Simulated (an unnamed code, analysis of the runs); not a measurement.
# A defect in a wire: Mo wire along [100], 4 atoms a period, Fe placed on top of one Mo, part 2 of 2

What does the defect do to the conductance?

unnamed code; DFT PBE, plane waves, PAW; relaxation of a wire's period (the session's first sound run).

So far, conductance of the lead as this run defines it (G₀): step 3 (the perfect wire) 3.01.

## Step 5: The open system

This step: DFT PBE, plane waves, PAW; transmission of a junction in a wire (unnamed code).

The cell is now read as a scatterer between two semi-infinite leads, named by two sites one period apart. The scattering states in its self-consistent potential are matched to the leads' states at each energy. One point across is taken, as for a wire in vacuum.

File input.yaml:

```yaml
crystal:
  lattice:
    - [9.96, 0.0, 0.0]
    - [0.0, 9.96, 0.0]
    - [0.0, 0.0, 27.5339134027]
  atoms:
    - { symbol: Mo, position: [0.358203969, 0.5, 0.0] }
    - { symbol: Mo, position: [0.641796031, 0.5, 0.0] }
    - { symbol: Mo, position: [0.5, 0.358203969, 0.055555556] }
    - { symbol: Mo, position: [0.5, 0.641796031, 0.055555556] }
    - { symbol: Mo, position: [0.358203969, 0.5, 0.111111111] }
    - { symbol: Mo, position: [0.641796031, 0.5, 0.111111111] }
    - { symbol: Mo, position: [0.5, 0.358203969, 0.166666667] }
    - { symbol: Mo, position: [0.5, 0.641796031, 0.166666667] }
[... 25 atom lines left out ...]
    - { symbol: Mo, position: [0.641796031, 0.5, 0.888888889] }
    - { symbol: Mo, position: [0.5, 0.358203969, 0.944444444] }
    - { symbol: Mo, position: [0.5, 0.641796031, 0.944444444] }
    - { symbol: Fe, position: [0.5, 0.8440758211, 0.5549992678], spin: 2.5 }
magnetization:
  spin_polarized: true
kpoints:
  mp_grid: { grid: [1, 1, 3] }
scf:
  occupations: { method: fermi_dirac, width: 0.05 }
hamiltonian:
  xc: pbe
output:
  transmission:
    e_range: [-1.26, 1.26]
    de: 0.035
    kmesh: [1, 1]
    reduced_basis: true
    leads: [[32, 0]]
  dos: { projected: true, e_range: [-4, 3] }
  write_potential: true
  write_density: true
  volumetric_format: npy
  elf: true
basis:
  ecutwfc: "350 eV"
```

Started as:

```sh
dft run input.yaml --threads 4 --pin off --max-ram 16384MiB --backend cpu --events-out ev --progress --plain --runs-dir out
```

Run time: 41 min. Hardware: 4 threads of Arm Neoverse V1, shared host; peak memory 9.6 GiB; 2.2 h of CPU time.

Numbers from this step:

```yaml
energy_at_zero_smearing: -182817.1756 eV
total_moment: 2.358 μB
absolute_moment: 5.525 μB
transmission_at_the_energy_nearest_the_fermi_level_spin_up: 2.471
transmission_at_the_energy_nearest_the_fermi_level_spin_down: 1.822
channels_at_the_energy_nearest_the_fermi_level_spin_up: 3
channels_at_the_energy_nearest_the_fermi_level_spin_down: 3
step_of_the_lead_s_hamiltonian: 32.4 meV
conductance_of_the_junction: 2.101 G₀
```

Table of transmission by energy, zero at the Fermi level:

```csv
energy (eV),spin up,spin down
-1.26,2.90,2.94
-1.19,1.78,1.72
-1.12,1.51,1.91
-1.05,1.77,1.87
-0.98,1.69,1.41
-0.91,1.38,1.33
-0.84,1.35,0.579
-0.77,1.72,0.803
-0.70,3.02,3.04
-0.63,3.54,3.50
-0.59,3.70,3.63
-0.53,3.97,3.84
-0.46,4.24,3.96
-0.39,4.72,4.11
-0.32,4.83,4.14
-0.24,4.07,3.59
-0.17,2.17,0.749
-0.10,2.13,2.08
-0.04,2.37,1.95
0.00,2.47,1.82
0.04,2.56,1.24
0.10,2.65,1.84
0.17,2.73,2.16
0.24,3.05,3.15
0.32,3.33,3.62
0.39,3.43,3.88
0.46,3.81,4.13
0.53,5.40,4.49
0.59,6.01,5.04
0.63,6.05,5.30
0.70,5.75,5.25
0.77,5.17,4.03
0.84,5.46,4.45
0.91,5.50,4.88
0.98,4.74,3.66
1.05,5.51,4.20
1.12,5.77,4.59
1.19,7.33,6.02
1.26,7.42,6.36
```

Table of open channels of the lead by energy, zero at the Fermi level:

```
energy (eV)  spin up  spin down
      -1.26        4          4
      -1.19        2          2
      -1.12        2          2
      -1.05        2          2
      -0.98        2          2
      -0.91        2          2
      -0.84        2          2
      -0.77        2          2
      -0.70        6          6
      -0.63        6          6
      -0.59        6          6
      -0.53        6          6
      -0.46        6          6
      -0.39        7          7
      -0.32        7          7
      -0.24        7          7
      -0.17        3          3
      -0.10        3          3
      -0.04        3          3
       0.00        3          3
       0.04        3          3
       0.10        3          3
       0.17        5          3
       0.24        6          5
       0.32        6          6
       0.39        6          6
       0.46        6          6
       0.53        8          8
       0.59        8          8
       0.63        8          8
       0.70        8          8
       0.77        6          6
       0.84       10         10
       0.91        8          8
       0.98        6          6
       1.05        7          7
       1.12        7          7
       1.19        9          9
       1.26        9          9
```

Projected DOS an atom over height of the atomic layer and energy from the Fermi level.  broadened by a Gaussian of 0.15 eV, since few k-points sample the long cell.

Ten even steps from '_' (0.58 states/eV) to '@' (2.54 states/eV), each cell a mean:
```
::::::::::::--::::......::..::::::::
######%%##%%##@@##++##++%%%%########
@@@@@@@@@@@@%%@@@@%%@@##%%@@@@@@@@@@
##########**####**++**++++##########
##############****==++==**##########
++++++============--++--============
::..::..::::--::----==--::--::::::..
----::------==::--::--::--::--------
----------::--..::..::..::..::::----
..__..__........::::--::....________
............::..::--==--::..::......
::::::::::::::..::::--::::..::::::::
........__..__......==......__..__..
..............::::::##::::..........
::::::::::::::------%%----::::::::::
++++++==++++++####**@@++****++++++==
%%%%%%%%%%%%%%@@%%%%%%%%%%%%%%%%%%%%
############****++**++******########
************++==--==--====++********
..........__....__......__....____..
____________________________________
........__....::::::..::::....__....
```
Columns: height of the atomic layer (Å) from 0 to 26.0 (not evenly spaced); rows upwards: energy from the Fermi level (eV) from -3.98 to 1.47.

Site moment by element, in μB:

| element | atoms | mean | spread (r.m.s.) | least | largest |
| --- | --- | --- | --- | --- | --- |
| Mo | 36 | -0.01 | 0.06 | -0.25 | 0.06 |
| Fe | 1 | 2.51 | 0.00 | 2.51 | 2.51 |

The atoms farthest from the mean of their element:

```
atom        x, y, z (Å)  site moment (μB)
Mo20  4.98, 6.47, 13.85             -0.25
Mo24  4.98, 6.44, 16.73             -0.21
Mo23  4.98, 3.55, 16.90              0.06
Mo22  6.40, 4.95, 15.28              0.05
Mo21  3.56, 4.95, 15.28              0.05
Mo27  4.98, 3.57, 19.89              0.05
Mo15  4.98, 3.59, 10.72              0.04
 Mo3   4.98, 3.57, 1.53              0.03
```

Spin density in the cb plane at fractional x = 0.500, with atoms of Mo and Fe within 0.2 Å of it.

Values in e/Å³, 13 rows by 16 columns, each cell a mean:
```
 0.0  0.0  0.0  0.0  0.0  0.0  0.0  0.0  0.1  0.0  0.0  0.0  0.0  0.0  0.0  0.0
 0.0  0.0  0.0  0.0  0.0  0.0  0.0  0.5  1.8  0.0  0.0  0.0  0.0  0.0  0.0  0.0
 0.0  0.0  0.0  0.0  0.0  0.0  0.0  0.3  1.2  0.0  0.0  0.0  0.0  0.0  0.0  0.0
 0.0  0.0  0.0  0.0  0.0  0.0 -0.1 -0.1  0.0 -0.1  0.0  0.0  0.0  0.0  0.0  0.0
 0.0  0.0  0.0  0.0  0.0  0.0 -0.1  0.0  0.0 -0.1  0.0  0.0  0.0  0.0  0.0  0.0
 0.0  0.0  0.0  0.0  0.0  0.0 -0.1  0.0  0.0 -0.1  0.0  0.0  0.0  0.0  0.0  0.0
 0.0  0.0  0.0  0.0  0.0  0.0  0.0  0.0  0.0  0.0  0.0  0.0  0.0  0.0  0.0  0.0
 0.0  0.0  0.0  0.0  0.0  0.0  0.0  0.0  0.0  0.0  0.0  0.0  0.0  0.0  0.0  0.0
 0.0  0.0  0.0  0.0  0.0  0.0  0.0  0.0  0.0  0.0  0.0  0.0  0.0  0.0  0.0  0.0
 0.0  0.0  0.0  0.0  0.0  0.0  0.0  0.0  0.0  0.0  0.0  0.0  0.0  0.0  0.0  0.0
 0.0  0.0  0.0  0.0  0.0  0.0  0.0  0.0  0.0  0.0  0.0  0.0  0.0  0.0  0.0  0.0
 0.0  0.0  0.0  0.0  0.0  0.0  0.0  0.0  0.0  0.0  0.0  0.0  0.0  0.0  0.0  0.0
 0.0  0.0  0.0  0.0  0.0  0.0  0.0  0.0  0.0  0.0  0.0  0.0  0.0  0.0  0.0  0.0
```
Columns run along c (16.0 Å, from fractional 0.26 to 0.85 of the cell), rows up along b (10.0 Å). Atoms in or near the plane, at fractional coordinates: Mo at (0.28, 0.36), Mo at (0.28, 0.64), Mo at (0.39, 0.36), Mo at (0.39, 0.64), Mo at (0.50, 0.36), Mo at (0.50, 0.65), Mo at (0.61, 0.36), Mo at (0.61, 0.65), Mo at (0.72, 0.36), Mo at (0.72, 0.64), Mo at (0.83, 0.36), Mo at (0.83, 0.64), Fe at (0.55, 0.84).

ELF in the cb plane at fractional x = 0.500, with atoms of Mo and Fe within 0.2 Å of it. It is the smooth field of the valence electrons, not physical close to the nuclei.

Values, 13 rows by 16 columns, each cell a mean:
```
0.01 0.02 0.01 0.01 0.01 0.04 0.16 0.18 0.18 0.16 0.08 0.01 0.01 0.01 0.02 0.01
0.04 0.13 0.17 0.03 0.09 0.18 0.29 0.30 0.54 0.21 0.23 0.12 0.04 0.10 0.24 0.06
0.05 0.25 0.34 0.05 0.17 0.30 0.31 0.34 0.46 0.35 0.24 0.29 0.06 0.16 0.45 0.09
0.48 0.33 0.32 0.48 0.36 0.30 0.50 0.40 0.33 0.51 0.30 0.31 0.44 0.37 0.37 0.43
0.60 0.39 0.30 0.60 0.45 0.29 0.60 0.48 0.29 0.60 0.44 0.28 0.58 0.50 0.26 0.57
0.46 0.36 0.36 0.43 0.36 0.36 0.39 0.34 0.36 0.43 0.33 0.38 0.43 0.38 0.37 0.41
0.27 0.36 0.37 0.27 0.35 0.38 0.26 0.36 0.37 0.27 0.35 0.37 0.29 0.34 0.37 0.30
0.58 0.37 0.34 0.58 0.38 0.34 0.57 0.40 0.35 0.53 0.42 0.34 0.53 0.43 0.34 0.51
0.62 0.40 0.32 0.62 0.43 0.29 0.61 0.45 0.26 0.59 0.52 0.28 0.60 0.50 0.27 0.58
0.31 0.31 0.34 0.29 0.28 0.33 0.30 0.26 0.32 0.31 0.30 0.41 0.30 0.28 0.41 0.29
0.04 0.25 0.33 0.05 0.20 0.31 0.07 0.20 0.33 0.09 0.17 0.42 0.07 0.16 0.43 0.08
0.03 0.10 0.13 0.03 0.08 0.09 0.04 0.09 0.09 0.05 0.06 0.14 0.04 0.08 0.17 0.05
0.01 0.01 0.01 0.01 0.00 0.00 0.05 0.19 0.19 0.10 0.01 0.00 0.01 0.01 0.01 0.01
```
Columns run along c (16.0 Å, from fractional 0.26 to 0.85 of the cell), rows up along b (10.0 Å). Atoms in or near the plane, at fractional coordinates: Mo at (0.28, 0.36), Mo at (0.28, 0.64), Mo at (0.39, 0.36), Mo at (0.39, 0.64), Mo at (0.50, 0.36), Mo at (0.50, 0.65), Mo at (0.61, 0.36), Mo at (0.61, 0.65), Mo at (0.72, 0.36), Mo at (0.72, 0.64), Mo at (0.83, 0.36), Mo at (0.83, 0.64), Fe at (0.55, 0.84).

Electrostatic potential energy in the cb plane at fractional x = 0.500, with atoms of Mo and Fe within 0.2 Å of it. With pseudopotentials it is smooth inside the atoms' cores, unlike the true potential.

Ten even steps from '0' (-76 eV) to '9' (5 eV), each cell a mean:
```
99999999999999999999999999999999999999999999
99999999999999999999977789999999999999999999
99999999999999999999743469999999999999999999
99999999999999999999632358999999999999999999
99999999999999999999743479999999999999999999
88899999988899999888877788889999998889999988
54579998754689998544789975457999975468999864
10158997410269985100489851015899841026998620
00048997300158985100389840004899730015898510
21268998521379997423689863136899852136999731
76789999876789999877899987778999986678999876
99999999999999999999999999999999999999999999
88899999888899999888999999889999998889999988
53579998643689997435799986446899874458999853
10148997300279985101589973002799840016898610
00048996200269984000489972002699830015898510
32368998522589986323699985224799863247999742
77789999877899998777899998768999987778999977
99999999999999999999999999999999999999999999
99999999999999999999999999999999999999999999
99999999999999999999999999999999999999999999
99999999999999999999999999999999999999999999
99999999999999999999999999999999999999999999
99999999999999999999999999999999999999999999
```
Columns run along c (16.0 Å, from fractional 0.26 to 0.85 of the cell; values clipped at the 3rd and 97th percentile), rows up along b (10.0 Å). Atoms in or near the plane, at fractional coordinates: Mo at (0.28, 0.36), Mo at (0.28, 0.64), Mo at (0.39, 0.36), Mo at (0.39, 0.64), Mo at (0.50, 0.36), Mo at (0.50, 0.65), Mo at (0.61, 0.36), Mo at (0.61, 0.65), Mo at (0.72, 0.36), Mo at (0.72, 0.64), Mo at (0.83, 0.36), Mo at (0.83, 0.64), Fe at (0.55, 0.84).

By hand: the program gives 1.6407 × 10^14 S/m² over the cell's cross-section of 99.20 Å² = 9.920 × 10^-19 m², so one cell conducts 1.628 × 10^-4 S. Divided by G0 = 2e²/h = 7.748 × 10^-5 S this is 2.10 G0, a resistance of 6.14 kΩ.

The conductance is 2.10 G₀, with 3 spin-up and 3 spin-down channels open in the lead. The lead's Hamiltonian steps by 32.4 meV, which the program calls too much for a lead. The largest term of the program's error estimate is 9 %.

## Step 6: Landauer integrals

This step: Landauer integrals over the computed T(E), interpolated linearly between its energies (analysis of the runs above).

Conductance and thermopower are moments of T(E) over the thermal window; sliding the window along E stands for a gate that leaves T(E) rigid.

This step gave:

* conductance at 300 K, interpolated from T(E): 2.098 G₀
* thermopower at 300 K: 1.077 μV/K
* Lorenz number over L0: 1.019
* spin polarisation of the transmission: 15.13 %

T(E) held rigid; rough near sharp steps of T(E). The conductance at 300 K by shift of the leads' level:

shift of the leads' level (eV), conductance at 300 K (G₀) and a bar from the least value:
```
   -0.900       1.29 
   -0.800       1.33 
   -0.750       1.84 ####
   -0.650       3.29 ##############
   -0.550       3.81 ##################
   -0.450       4.13 ####################
   -0.400       4.29 #####################
   -0.300       4.20 #####################
   -0.200       2.40 ########
   -0.150       2.00 #####
   -0.050       2.12 ######
    0.050       2.11 ######
    0.150       2.42 ########
    0.200       2.71 ##########
    0.300       3.31 ##############
    0.400       3.75 #################
    0.450       4.02 ###################
    0.550       5.07 ###########################
    0.650       5.54 ##############################
    0.750       4.85 #########################
    0.800       4.68 ########################
    0.900       4.85 #########################
```

T(E) held rigid; rough near sharp steps of T(E). Thermopower at 300 K against shift of the leads' level:

```csv
shift of the leads' level (eV),thermopower at 300 K (μV/K)
-0.900,12.5
-0.850,-1.65
-0.800,-34.4
-0.700,-40.5
-0.650,-19.9
-0.600,-10.5
-0.550,-7.06
-0.450,-5.55
-0.400,-4.40
-0.350,1.54
-0.300,15.2
-0.200,46.2
-0.150,8.85
-0.100,-3.70
-0.050,-0.903
0.050,-5.35
0.100,-10.2
0.150,-14.1
0.200,-17.0
0.300,-11.6
0.350,-8.95
0.400,-9.31
0.450,-13.4
0.550,-13.6
0.600,-6.30
0.650,1.77
0.700,9.98
0.800,0.925
0.850,-2.46
0.900,0.463
```

The two levels move by half the bias each and T(E) is held rigid. Table of current from the zero-bias T(E) by bias:

```csv
bias (V),current from the zero-bias T(E) (μA)
0.000,0
0.100,16.3
0.200,32.8
0.300,49.7
0.400,67.8
0.500,90.2
0.600,118
0.700,148
0.800,179
0.900,210
1.000,242
1.100,276
1.200,310
1.300,345
1.400,378
1.500,406
1.600,431
1.700,454
1.800,477
1.900,501
```

By hand, Mott's formula: S = −(π²k²T/3e) d ln T/dE, and π²k²T/3e = 7.33 μV/K × eV at 300 K. The computed T is 4.28 at -0.070 eV and 4.33 at +0.070 eV (both spins added), so d ln T/dE ≈ 0.0866 per eV and S ≈ -0.635 μV/K, against 1.08 from the integrals. The signs differ: ln T is not straight over the thermal window, so the sign is not firm.

The thermopower is 1.08 μV/K. The Lorenz ratio is 1.02, where the Wiedemann-Franz law gives 1. Moving the level by up to 0.1 eV either way gives -10 to 1.1 μV/K.

## Step 7: Bands of the perfect wire

This step: DFT PBE, plane waves, PAW; channels and complex bands of a perfect wire; changed: output.transmission.leads = [[0, 7]], scf.max_iter = 50 (unnamed code).

System of this step: Mo wire along [100], 4 atoms a period. The cell holds 4 atoms: 4 Mo. Cell: a = 9.960 Å, b = 9.960 Å, c = 3.059 Å, α = 90.0°, β = 90.0°, γ = 90.0°. Vacuum lies along a and b. The structure's axis is c.

The input of the run on the perfect lead is made doubtful on purpose.

File input.yaml:

```yaml
crystal:
  lattice:
    - [9.96, 0.0, 0.0]
    - [0.0, 9.96, 0.0]
    - [0.0, 0.0, 3.0593237114]
  atoms:
    - { symbol: Mo, position: [0.358203969, 0.5, 0.0] }
    - { symbol: Mo, position: [0.641796031, 0.5, 0.0] }
    - { symbol: Mo, position: [0.5, 0.358203969, 0.5] }
    - { symbol: Mo, position: [0.5, 0.641796031, 0.5] }
kpoints:
  mp_grid: { grid: [1, 1, 27] }
scf:
  occupations: { method: fermi_dirac, width: 0.05 }
  max_iter: 50
hamiltonian:
  xc: pbe
output:
  transmission:
    e_range: [-1.26, 1.26]
    de: 0.035
    kmesh: [1, 1]
    reduced_basis: true
    leads: [[0, 7]]
basis:
  ecutwfc: "350 eV"
```

The job ended after 0.06 s (4 threads; peak memory 0.09 GiB).

The program refused the input before any cycle.

The program's message: “Error: inconsistent input (output.transmission.leads, crystal): the lead [0, 7] names a site that the cell does not have: it has 4, counted from 0.”

The change that led to it: output.transmission.leads = [[0, 7]].

## Step 8: Results

```yaml
conductance_of_the_perfect_wire: 3.01 G₀
conductance_fe_placed_on_top_of_one_mo: 2.10 G₀
thermopower_fe_placed_on_top_of_one_mo: 1.08 μV/K
```

**Reading.** Summed over the computed window, 66 % of the lead's open channels pass the defect; the conductance at 300 K is 2.10 G₀. With Fe placed on top of one Mo, 70 % of the conductance of that run's own lead (3.00 G₀) is left. Transport is coherent and elastic here: the atoms are frozen, so scattering by vibrations plays no part. Adsorbates are named by the site where they were placed; the distances after each relaxation show where they ended. No search over magnetic orders was made; another may lie lower. In 1 run the program finds the step of the lead's Hamiltonian too large, so longer leads may change the transmission. The adsorbed Fe moved by 1.7 Å in the relaxation, so the site named is where it was put. A cutoff under the files' recommended one was taken to save time; its effect on T(E) was not tested here. The program marked the mesh across the current as unconverged: one point across may be too few, as where atoms come near their images or a face has no vacuum.

[Logs are printed without paths, hosts, clocks, repeated set-up lines and the standing remarks that a program may print on its own settings, such as how far it seeks lower states.]

[Hosts, paths, dates, database ids (printed as entryN), source tags and the programs' standing remarks are cut or masked in the printed files.]
